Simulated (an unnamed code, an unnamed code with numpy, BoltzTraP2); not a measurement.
# CaCeS3 (invented, perovskite type): deformation potentials from strained cells, part 2 of 2

What does a small strain do to the gap and valleys of CaCeS3 (invented, perovskite type)? The cell was relaxed beforehand at this level; its volume lies 12.1 % under that of the starting entry.

unnamed code; DFT PBEsol, scalar-relativistic, plane waves, PAW.

So far. Step 6 (Strained cell: along z, +0.5 %): At this level the gap is 0.95 eV on the k-mesh of the self-consistent run, which can miss the band edges. Step 7 (Strained cell: along z, -0.5 %): The run ends at a pressure of 0.28 GPa.

## Step 8: Strained cell: shear along [111], +0.5 %

A shear along [111] gives the trigonal potential and C44.

The cell differs from the one that the last finished run ended in (c 5.165 → 5.191 Å, α 90.0 → 89.4°, β 90.0 → 89.4°, γ 90.0 → 89.4°).

Input file input.yaml:

```yaml
crystal:
  lattice:
    - [5.191112022, 0.0259555601, 0.0259555601]
    - [0.0259555601, 5.191112022, 0.0259555601]
    - [0.0259555601, 0.0259555601, 5.191112022]
  atoms:
    - { symbol: Ca, position: [0.0, 0.0, 0.0] }
    - { symbol: Ce, position: [0.5, 0.5, 0.5] }
    - { symbol: S, position: [0.5, 0.5, 0.0] }
    - { symbol: S, position: [0.5, 0.0, 0.5] }
    - { symbol: S, position: [0.0, 0.5, 0.5] }
kpoints:
  mp_grid: { grid: [4, 4, 4] }
hamiltonian:
  xc: pbesol
scf:
  occupations: { method: gaussian, width: 0.01 }
  n_extra_bands: 9
output:
  forces: true
  stress: true
  eigenvalues: true
  eigenstates: { kpoints: [[0.5, 0.5, 0.5], [0.5, 0.5, 0.5]] }
  write_potential: true
  volumetric_format: npy
```

Started as:

```bash
$ dft run input.yaml --threads 4 --pin off --max-ram 9216MiB --backend cpu --events-out ev --progress --plain --runs-dir out
```

Numbers of over 12 decimals in the logs are rounded to 6 here.

The log of the run:

```text
[...]
Crystal: 5 atoms, lattice volume = 139.878 Å³
Basis set: ecut = 420 eV, 2753 PW (Γ), exchange–correlation on 72×72×72 points (8 copies of the dense FFT grid, shifted against one another)
Bands: 29, of which v1, the nominal top of the filled ones, is band 20 counted from 1 (19 counted from 0)
Symmetry: 12 space group operations
[...]
k-points: 13 of 64
[...]
k-point 0: bands = [... 16 lower, 4.7842, 5.3837, 5.3837, 5.3869, 7.2013, 7.4359, 7.5867, 7.5945, ... 5 higher]
  k-point 1: bands = [... 16 lower, 4.4854, 4.4991, 5.3732, 5.3734, 7.1784, 7.2952, 7.3071, 7.5238, ... 5 higher]
  k-point 2: bands = [... 16 lower, 4.2749, 4.3152, 5.3697, 5.3709, 7.1628, 7.2465, 7.2572, 7.4968, ... 5 higher]
  k-point 12: bands = [... 16 lower, 2.8667, 5.9938, 6.0091, 6.0091, 6.9699, 7.1173, 7.1173, 7.1195, ... 5 higher]
[key lines of the parts left out:]
SCF converged after 6 iterations
Free energy (F): -10940.573125 eV
Fermi energy:    6.489551 eV
P = ⅓ Tr σ = -0.0263 GPa (-0.263 kbar)
```

It took 1.2 s on 4 threads of Arm Neoverse V2, shared host; peak memory 0.45 GiB.

From the run's Fermi level; bands 1 to 20 are filled. Levels at the listed points:

```csv
k1,k2,k3,band 18 (eV),band 19 (eV),band 20 (eV),band 21 (eV),band 22 (eV),band 23 (eV)
0.5,0.5,0.5,-0.4957,-0.4805,-0.4805,0.4804,0.6277,0.6277
0.5,0.5,0.5,-0.4957,-0.4805,-0.4805,0.4804,0.6277,0.6277
```

The run ends at a pressure of -0.03 GPa.

## Step 9: Strained cell: shear along [111], -0.5 %

The same strain reversed: the difference of the two runs gives the linear term.

The cell differs from the one that the last finished run ended in (α 89.4 → 90.6°, β 89.4 → 90.6°, γ 89.4 → 90.6°).

input.yaml, as its differences from that of step 8:

```diff
@@ -2,5 +2,5 @@
   lattice:
-    - [5.191112022, 0.0259555601, 0.0259555601]
-    - [0.0259555601, 5.191112022, 0.0259555601]
-    - [0.0259555601, 0.0259555601, 5.191112022]
+    - [5.191112022, -0.0259555601, -0.0259555601]
+    - [-0.0259555601, 5.191112022, -0.0259555601]
+    - [-0.0259555601, -0.0259555601, 5.191112022]
   atoms:
```

The log of the run:

```text
[...]
Crystal: 5 atoms, lattice volume = 139.878 Å³
Basis set: ecut = 420 eV, 2751 PW (Γ), exchange–correlation on 72×72×72 points (8 copies of the dense FFT grid, shifted against one another)
Bands: 29, of which v1, the nominal top of the filled ones, is band 20 counted from 1 (19 counted from 0)
Symmetry: 12 space group operations
[...]
k-points: 13 of 64
[...]
k-point 0: bands = [... 16 lower, 4.7688, 5.3822, 5.3860, 5.3860, 7.2013, 7.4328, 7.5893, 7.5893, ... 5 higher]
  k-point 1: bands = [... 16 lower, 4.4914, 4.4962, 5.3732, 5.3733, 7.1784, 7.2948, 7.3075, 7.5238, ... 5 higher]
  k-point 2: bands = [... 16 lower, 4.2793, 4.3131, 5.3697, 5.3708, 7.1628, 7.2465, 7.2572, 7.4968, ... 5 higher]
  k-point 12: bands = [... 16 lower, 2.8667, 5.9991, 5.9991, 6.0138, 6.9699, 7.1173, 7.1184, 7.1184, ... 5 higher]
[key lines of the parts left out:]
SCF converged after 6 iterations
Free energy (F): -10940.573087 eV
Fermi energy:    6.491878 eV
P = ⅓ Tr σ = -0.0263 GPa (-0.263 kbar)
```

The job ended after 1.2 s (4 threads; peak memory 0.46 GiB).

From the run's Fermi level; bands 1 to 20 are filled. Levels at the listed points:

```csv
k1,k2,k3,band 18 (eV),band 19 (eV),band 20 (eV),band 21 (eV),band 22 (eV),band 23 (eV)
0.5,0.5,0.5,-0.4928,-0.4928,-0.478,0.478,0.6255,0.6265
0.5,0.5,0.5,-0.4928,-0.4928,-0.478,0.478,0.6255,0.6265
```

The run ends at a pressure of -0.03 GPa.

## Step 10: Deformation potentials

Levels of different cells share no zero. Differences between bands need none; single edges are taken against the potential at the nuclei and a deep semicore band.

This step: DFT PBEsol, scalar-relativistic, plane waves, PAW (unnamed code with numpy post-processing).

Numbers from this step:

| Property | Result |
| --- | --- |
| bulk modulus | 60.1 GPa |
| conduction volume potential | 1.066 eV, from the deepest semicore band |
| valence volume potential | 3.047 eV, from the deepest semicore band |
| C11 | 128.6 GPa |
| C12 | 25.9 GPa |
| C44 | 7.7 GPa |
| effective acoustic potentials | 1.07 eV, electrons, as the scattering model takes them: the volume part, with a shear part where a uniaxial potential or b and d were obtained; below cubic symmetry the r.m.s. over the strain directions that were run, each counted once |
| volume deformation potential of the gap | -1.981 eV, dE_gap/dlnV |
| pressure coefficient of the gap | 33 meV/GPa |

Central differences at +-0.005; hydro per unit volume strain; trig: xy = yz = xz; mean over a degenerate set; potential at the nuclei: smooth potential under a Gaussian of 0.2 Å, mean over atoms; neither reference gives absolute potentials. Deformation, by row:

```csv
strain,band,point,kx (Å⁻¹),ky (Å⁻¹),kz (Å⁻¹),"dE/d(strain), from the electrostatic potential at the nuclei (eV)",the same from the deepest semicore band (eV),lowest branch less the mean (eV),highest branch less the mean (eV)
hydro,conduction,R,-0.605,-0.605,-0.605,-1,1.066,-,-
hydro,valence,R,-0.605,-0.605,-0.605,0.981,3.047,0,0
zz,conduction,R,-0.605,-0.605,-0.605,-0.997,1.079,-,-
zz,valence,R,-0.605,-0.605,-0.605,0.986,3.062,-0.862,1.725
trig,conduction,R,-0.605,-0.605,-0.605,0.003,-0.001,-,-
trig,valence,R,-0.605,-0.605,-0.605,0.001,-0.004,-2.002,1.001
```

One per cent more volume, by uniform scaling, moves the gap of 0.96 eV by -20 meV.

## Step 11: Outcome

```yaml
bulk_modulus: 60.1 GPa
conduction_volume_potential: 1.066 eV, from the deepest semicore band
valence_volume_potential: 3.047 eV, from the deepest semicore band
c11: 128.6 GPa
c12: 25.9 GPa
c44: 7.7 GPa
effective_acoustic_potentials: 1.07 eV, electrons, as the scattering model takes them: the volume part, with a shear part where a uniaxial potential or b and d were obtained; below cubic symmetry the r.m.s. over the strain directions that were run, each counted once
volume_deformation_potential_of_the_gap: -1.981 eV, dE_gap/dlnV
pressure_coefficient_of_the_gap: 33 meV/GPa
```

In words: The gap changes by -1.98 eV per unit of uniform volume strain, and by 33 meV per GPa of hydrostatic pressure. Uniform shrinking of the cell opens the gap. Differences between bands need no reference. Shifts of a single edge depend on the reference, and neither one used here is absolute. Spin–orbit coupling is left out, which can shift and split bands of the heavier elements. The run has no spin, although the cell holds d or f elements that can carry moments. The structure was built on a prototype and is not known to exist; its stability against other structures was not tested. A zone-centre mode is imaginary: this structure is unstable and would distort.

[Launcher and loader lines and one remark on files are left out of these logs.]

[Logs are printed without paths, hosts, clocks, repeated set-up lines and the standing remarks that a program may print on its own settings, such as how far it seeks lower states.]

[Hosts, paths, dates, database ids (printed as entryN), source tags and the programs' standing remarks are cut or masked in the printed files.]
